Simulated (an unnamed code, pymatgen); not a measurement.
## What does BaCr2H2 look like in a diffractometer?

Space group P-3m1 (no. 164), a = 3.8782 Å, c = 5.8763 Å.

| site | atom | x | y | z |
| --- | --- | --- | --- | --- |
| 1a | Ba | 0 | 0 | 0 |
| 2d | Cr | 2/3 | 1/3 | 0.5249 |
| 2d | H | 2/3 | 1/3 | 0.8032 |

A made-up structure: cell and coordinates come from a PBE relaxation of a made-up starting structure.

Predict the lines for Mo Kα (mean) X-rays, λ = 0.71073 Å, 1° to 30° (lines of intensity 0.1 or more), with no thermal factor.

```
2θ (°)   d (Å)      I  hkl
 6.934  5.8763    1.2  001
12.147  3.3587   11.5  100
13.894  2.9381   26.7  002
14.000  2.9160  100.0  101
18.495  2.2114   10.3  102
20.905  1.9588    0.2  003
21.120  1.9391   27.4  110
22.254  1.8414    0.7  111
24.247  1.6920   21.7  013
24.434  1.6793    2.0  200
25.368  1.6184   29.4  112
25.428  1.6147   18.9  201
27.997  1.4691    3.2  004
28.215  1.4580    3.3  022
29.888  1.3781    0.7  113
```

The strongest lines are 101 at 14.00°, 112 at 25.37° and 110 at 21.12°. These are simulated lines (pymatgen; kinematic powder X-ray diffraction, neutral independent atoms without anomalous dispersion, Lorentz-polarisation factor of an unpolarised beam without monochromator). In this Laue class inequivalent planes fall at the same angle; a line is named by one strong member, which may differ between radiations.

Predict the lines for neutrons of λ = 1.909 Å, 10° to 90° (lines of intensity 2 or more), with no thermal factor.

| 2θ (°) | d (Å) | I | hkl |
| --- | --- | --- | --- |
| 18.696 | 5.8763 | 10.9 | 001 |
| 33.021 | 3.3587 | 14.1 | 100 |
| 37.915 | 2.9381 | 43.4 | 002 |
| 38.214 | 2.9160 | 100.0 | 101 |
| 51.142 | 2.2114 | 18.0 | 012 |
| 58.975 | 1.9391 | 4.6 | 110 |
| 62.442 | 1.8414 | 7.4 | 111 |
| 68.682 | 1.6920 | 20.7 | 013 |
| 69.275 | 1.6793 | 4.1 | 200 |
| 72.282 | 1.6184 | 92.6 | 112 |
| 72.475 | 1.6147 | 35.9 | 021 |
| 81.043 | 1.4691 | 3.6 | 004 |
| 81.790 | 1.4580 | 9.4 | 202 |
| 87.679 | 1.3781 | 5.6 | 113 |

The strongest lines are 101 at 38.21°, 112 at 72.28° and 002 at 37.91°. These are simulated lines (pymatgen; kinematic powder neutron diffraction, constant wavelength, bound coherent scattering lengths of natural elements, Lorentz factor 1/(sin² θ cos θ), nuclear scattering alone). In this Laue class inequivalent planes fall at the same angle; a line is named by one strong member, which may differ between radiations.

Scattering powers: Ba Z = 56, b = 5.07 fm, Cr Z = 24, b = 3.635 fm and H Z = 1, b = -3.739 fm. H scatters neutrons with a negative length.

Natural hydrogen adds a large incoherent background, which is why such samples are usually deuterated.

Wall times of the underlying runs (BaCr2H2), all on 4 threads of Arm Neoverse V2, shared host:

| program | run | level | atoms | k-mesh | cutoff | wall time |
| --- | --- | --- | --- | --- | --- | --- |
| pymatgen | X-ray powder pattern | – | – | – | – | 1.4 s |
| pymatgen | neutron powder pattern | – | – | – | – | 1.3 s |
| unnamed code | cell relaxation | PBE, spin-polarised | 5 | 7×7×6 | 420 eV | 44 s |

[Logs are printed without paths, hosts, clocks, repeated set-up lines and the standing remarks that a program may print on its own settings, such as how far it seeks lower states.]

[A formula made up here can match a known compound.]
